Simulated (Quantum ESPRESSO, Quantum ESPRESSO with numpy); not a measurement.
# Band extrema and thermoelectric coefficients of BN, part 2 of 2

How do electrons and holes move in BN? Find the band edges, their curvature and the transport coefficients against doping.

Quantum ESPRESSO 7.5; DFT PBEsol, scalar-relativistic, plane waves, GBRV ultrasoft pseudopotentials.

So far. Step 6 (Bands along a path): On this path the gap is indirect, 4.29 eV, with the valence top at Γ and the conduction bottom at X. The least direct gap is 8.80 eV. Step 7 (Effective masses): The refined gap is 4.291 eV, within a few meV of the value on the ground-state mesh. The valence top is threefold here, which spin–orbit coupling would split.

## Step 8: Boltzmann transport at constant relaxation time

Boltzmann transport with one relaxation time: doping only moves the chemical potential, and τ drops out of the Seebeck and Hall coefficients.

This step: DFT PBEsol, scalar-relativistic, plane waves, GBRV ultrasoft pseudopotentials (Quantum ESPRESSO with numpy post-processing).

This step gave:

```yaml
hole_density_of_states_mass_at_300_k: 1.64 m_e, all valleys
electron_density_of_states_mass_at_300_k: 0.878 m_e, all valleys; rough where light
gap_used: 4.291 eV
```

Rigid bands, constant relaxation time; rows that the mesh does not resolve are left out; x, y and z agree. Transport, by row, the first 40 of 46 rows:

```
T (K)  doping (cm^-3, + holes)  mu - E_VBM (eV)  S x (uV/K)  sigma/tau x (1/(Ω m s))  kappa_e/tau x (W/(m K s))  S² sigma/tau x (W/(m K² s))  R_H, B along z (cm³/C)  Lorenz number (1e-8 V²/K²)  conductivity mass (m_e)  minority/majority carriers  mean S with tau ~ 1/DOS (uV/K)
  300                 -1.00e21            4.685       -28.1                  6.79e19                    4.86e14                      5.36e10                -0.00573                        2.39                    0.415                    1.00e-80                           -15.7
  300                 -3.00e20             4.47       -59.1                  2.13e19                    1.46e14                      7.45e10                 -0.0191                        2.28                    0.396                    1.40e-76                           -41.1
  300                 -3.00e19            4.314      -194.9                  2.17e18                    1.29e13                      8.23e10                  -0.193                        1.98                     0.39                    6.00e-73                          -147.8
  300                 -1.00e19            4.277        -282                  7.25e17                    4.17e12                      5.76e10                  -0.578                        1.92                    0.389                    7.50e-72                          -230.4
  300                 -3.00e18            4.243      -382.9                  2.18e17                    1.23e12                      3.19e10                   -1.93                        1.89                    0.388                    9.40e-71                          -329.7
  300                 -1.00e18            4.213      -476.8                  7.26e16                    4.10e11                      1.65e10                   -5.78                        1.88                    0.388                    8.70e-70                          -423.1
  300                 -1.00e17            4.154      -674.9                  7.27e15                    4.09e10                       3.31e9                   -57.8                        1.88                    0.388                    8.80e-68                          -620.9
  300                  1.00e17           0.1621       781.5                  4.44e15                    3.16e10                       2.71e9                    59.9                        2.38                    0.635                    8.80e-68                           694.5
  300                  1.00e18           0.1024       583.3                  4.44e16                    3.16e11                      1.51e10                    5.99                        2.38                    0.635                    8.80e-70                           496.2
  300                  3.00e18           0.0737       489.1                  1.33e17                    9.51e11                      3.19e10                    1.99                        2.38                    0.634                    9.60e-71                           401.7
  300                  1.00e19           0.0413         387                  4.46e17                    3.18e12                      6.69e10                   0.593                        2.38                    0.631                    8.30e-72                           298.8
  300                  3.00e19           0.0096       297.3                  1.35e18                    9.63e12                      1.20e11                   0.194                        2.37                    0.625                    8.10e-73                           206.8
  300                  3.00e20          -0.0791         143                  1.37e19                    8.57e13                      2.81e11                  0.0173                        2.08                    0.616                    2.60e-75                            77.2
  300                  1.00e21          -0.1617        68.9                  4.46e19                    2.85e14                      2.12e11                 0.00476                        2.13                    0.632                    3.20e-77                            57.3
  600                 -1.00e21             4.68       -53.6                  6.73e19                    9.34e14                      1.93e11                -0.00574                        2.31                    0.418                    9.20e-41                           -32.5
  600                 -3.00e20            4.458      -109.7                  2.11e19                    2.67e14                      2.54e11                 -0.0191                        2.11                    0.401                    2.20e-38                           -78.9
  600                 -1.00e20            4.347      -184.1                  7.12e18                    8.38e13                      2.41e11                 -0.0575                        1.96                    0.396                    5.70e-37                          -143.4
  600                 -3.00e19            4.265      -279.2                  2.14e18                    2.43e13                      1.67e11                  -0.192                        1.89                    0.394                    9.40e-36                            -232
  600                 -1.00e19            4.202      -371.3                  7.16e17                    8.03e12                      9.87e10                  -0.576                        1.87                    0.394                    9.50e-35                          -321.7
  600                 -3.00e18            4.138        -474                  2.15e17                    2.40e12                      4.83e10                   -1.92                        1.86                    0.393                    1.10e-33                          -423.7
  600                 -1.00e18             4.08      -568.4                  7.16e16                    7.99e11                      2.31e10                   -5.76                        1.86                    0.393                    1.00e-32                          -517.8
  600                 -1.00e17            3.961      -766.7                  7.16e15                    7.98e10                       4.21e9                   -57.6                        1.86                    0.393                    1.00e-30                            -716
  600                  1.00e17           0.3896       890.4                  4.49e15                    4.97e10                       3.56e9                    52.1                        1.85                    0.628                    1.00e-30                           811.5
  600                  1.00e18           0.2705         692                  4.49e16                    4.97e11                      2.15e10                    5.21                        1.85                    0.628                    1.00e-32                           613.2
  600                  3.00e18           0.2135       597.5                  1.35e17                    1.49e12                      4.81e10                    1.74                        1.85                    0.628                    1.10e-33                           518.8
  600                  1.00e19           0.1507       494.1                  4.49e17                    4.97e12                      1.10e11                    0.52                        1.84                    0.628                    9.90e-35                           415.9
  600                  3.00e19           0.0924       400.3                  1.35e18                    1.49e13                      2.16e11                   0.173                        1.84                    0.628                    1.10e-35                           323.9
  600                  1.00e20            0.025       299.6                  4.49e18                    4.91e13                      4.03e11                  0.0511                        1.82                    0.628                    8.70e-37                             229
  600                  3.00e20          -0.0451       211.4                  1.34e19                    1.46e14                      5.99e11                  0.0166                        1.81                    0.631                    7.50e-38                           157.1
  600                  1.00e21          -0.1506       120.7                  4.37e19                    5.06e14                      6.38e11                 0.00476                        1.93                    0.644                    2.90e-39                              95
  900                 -1.00e21            4.671       -78.6                  6.68e19                    1.33e15                      4.13e11                -0.00574                        2.21                    0.422                    2.70e-27                           -49.9
  900                 -3.00e20            4.437        -149                  2.09e19                    3.77e14                      4.63e11                 -0.0192                        2.01                    0.405                    1.80e-25                          -111.6
  900                 -1.00e20            4.307      -231.5                  7.03e18                    1.20e14                      3.77e11                 -0.0575                         1.9                    0.401                    2.90e-24                          -187.8
  900                 -3.00e19            4.197      -330.4                  2.12e18                    3.54e13                      2.31e11                  -0.192                        1.86                    0.399                    4.00e-23                          -283.3
  900                 -1.00e19            4.107      -423.7                  7.07e17                    1.17e13                      1.27e11                  -0.575                        1.85                    0.399                    3.90e-22                          -375.4
  900                 -3.00e18            4.012      -526.9                  2.12e17                    3.51e12                      5.89e10                   -1.92                        1.84                    0.398                    4.40e-21                          -478.2
  900                 -1.00e18            3.926      -621.5                  7.07e16                    1.17e12                      2.73e10                   -5.76                        1.84                    0.398                    4.00e-20                          -572.6
  900                 -1.00e17            3.748      -819.8                  7.07e15                    1.17e11                       4.75e9                   -57.6                        1.84                    0.398                    4.00e-18                          -770.9
  900                  1.00e17           0.6404       940.3                  4.39e15                    6.74e10                       3.88e9                    49.7                        1.71                    0.642                    4.00e-18                           880.8
  900                  1.00e18           0.4618       741.9                  4.39e16                    6.74e11                      2.42e10                    4.97                        1.71                    0.642                    4.00e-20                           682.5
```

Mean of the diagonal. The Seebeck coefficient by p-type doping:

```
p-type doping (cm^-3)  300 K (μV/K)  600 K (μV/K)  900 K (μV/K)
               1.0e17           782           890           940
               1.0e18           583           692           742
               3.0e18           489           598           647
               1.0e19           387           494           544
               3.0e19           297           400           449
               1.0e20             -           300           347
               3.0e20           143           211           255
               1.0e21          68.9           121           159
```

Density of states against energy, zero at the valence-band maximum; read off at these points:

```
energy (eV)  density of states (states/eV/cell)
       -1.4                               0.431
       -1.2                               0.368
       -1.0                                0.31
       -0.8                               0.267
       -0.6                               0.227
       -0.4                               0.174
       -0.2                               0.126
        0.0                              0.0085
        0.2                                   0
        0.4                                   0
        0.6                                   0
        0.8                                   0
        1.0                                   0
        1.2                                   0
        1.4                                   0
        1.6                                   0
        1.8                                   0
        2.0                                   0
        2.2                                   0
        2.4                                   0
        2.6                                   0
        2.8                                   0
        3.0                                   0
        3.2                                   0
        3.4                                   0
        3.6                                   0
        3.8                                   0
        4.0                                   0
        4.2                                   0
        4.4                              0.0230
        4.6                              0.0435
        4.8                              0.0580
        5.0                              0.0695
        5.2                              0.0805
        5.4                              0.0890
        5.6                               0.107
```

Settings: bands on 18×18×18 points, 1247 star functions (5 a point), sums on 108×108×108; no shift of the gap.

The thermal density-of-states mass of electrons, 0.88 mₑ, agrees with 0.89 mₑ from the curvature and the valley count.

## Step 9: Results

```yaml
gap: 4.291 eV, indirect
valence_band_maximum: Γ
conduction_band_minimum: X
electron_masses_m: 0.295, 0.295, 0.894
electron_valleys: 3
hole_masses_along_100_from_the_top_branch_down_m: 0.52, 0.52, 0.51
hole_masses_along_111_from_the_top_branch_down_m: 1.24, 1.24, 0.238
seebeck_coefficient_at_300_k_n_type_1e19_cm_minus3_x_y_z: -282, -282, -282 µV/K
seebeck_coefficient_at_300_k_p_type_1e19_cm_minus3_x_y_z: 387, 387, 387 µV/K
```

What this shows: BN has an indirect gap of 4.29 eV at this level, from Γ to X, with conductivity masses of 0.38 mₑ (from the curvature) for electrons and 0.64 mₑ (thermal average) for holes. The conduction valley is strongly anisotropic: its heaviest mass is 3.0 times its lightest. The valence top is 3-fold degenerate, so holes have several branches whose masses depend on direction. Between 1e17 and 1e18 cm⁻³ the Seebeck coefficient of holes falls by 198 µV/K, the (k/e) ln 10 = 198 µV/K a decade of a non-degenerate gas. At 300 K and 1e18 cm⁻³ the holes give a Lorenz number of 2.38e-8 V²/K², against 1.86e-8 for one parabolic band: non-parabolic or further bands raise it, and so does an edge that the interpolation resolves poorly, so the value is rough. Semilocal functionals usually give gaps that are too small, and light masses that are too light along with them. Without spin–orbit coupling the valence top is threefold; the coupling would split off one band and change the heavy-hole masses.

Measured cost of this study's runs, whether or not they are used above (Quantum ESPRESSO's pw.x, PBEsol, BN, 2 atoms, cutoff 45 Ry), all on 4 MPI ranks of Arm Neoverse V2, shared host:

| run | k-mesh | dense mesh | runs | wall time |
| --- | --- | --- | --- | --- |
| SCF | 8×8×8 | – | 1 | 1.2 s |
| cell relaxation | 10×10×10 | – | 1 | 3.7 s |
| SCF | 10×10×10 | – | 1 | 1.6 s |
| states at fixed density | 18×18×18 | 18×18×18 | 1 | 2.8 s |
| bands at fixed density | – | – | 2 | 1.3 to 2.1 s each |

Each time is that of one step. Some steps read the files of earlier runs, which need not all be listed here.

[Launcher and loader lines and one remark on files are left out of these logs.]

[Logs are printed without paths, hosts, clocks, repeated set-up lines and the standing remarks that a program may print on its own settings, such as how far it seeks lower states.]

[Hosts, paths, dates, database ids (printed as entryN), source tags and the programs' standing remarks are cut or masked in the printed files.]
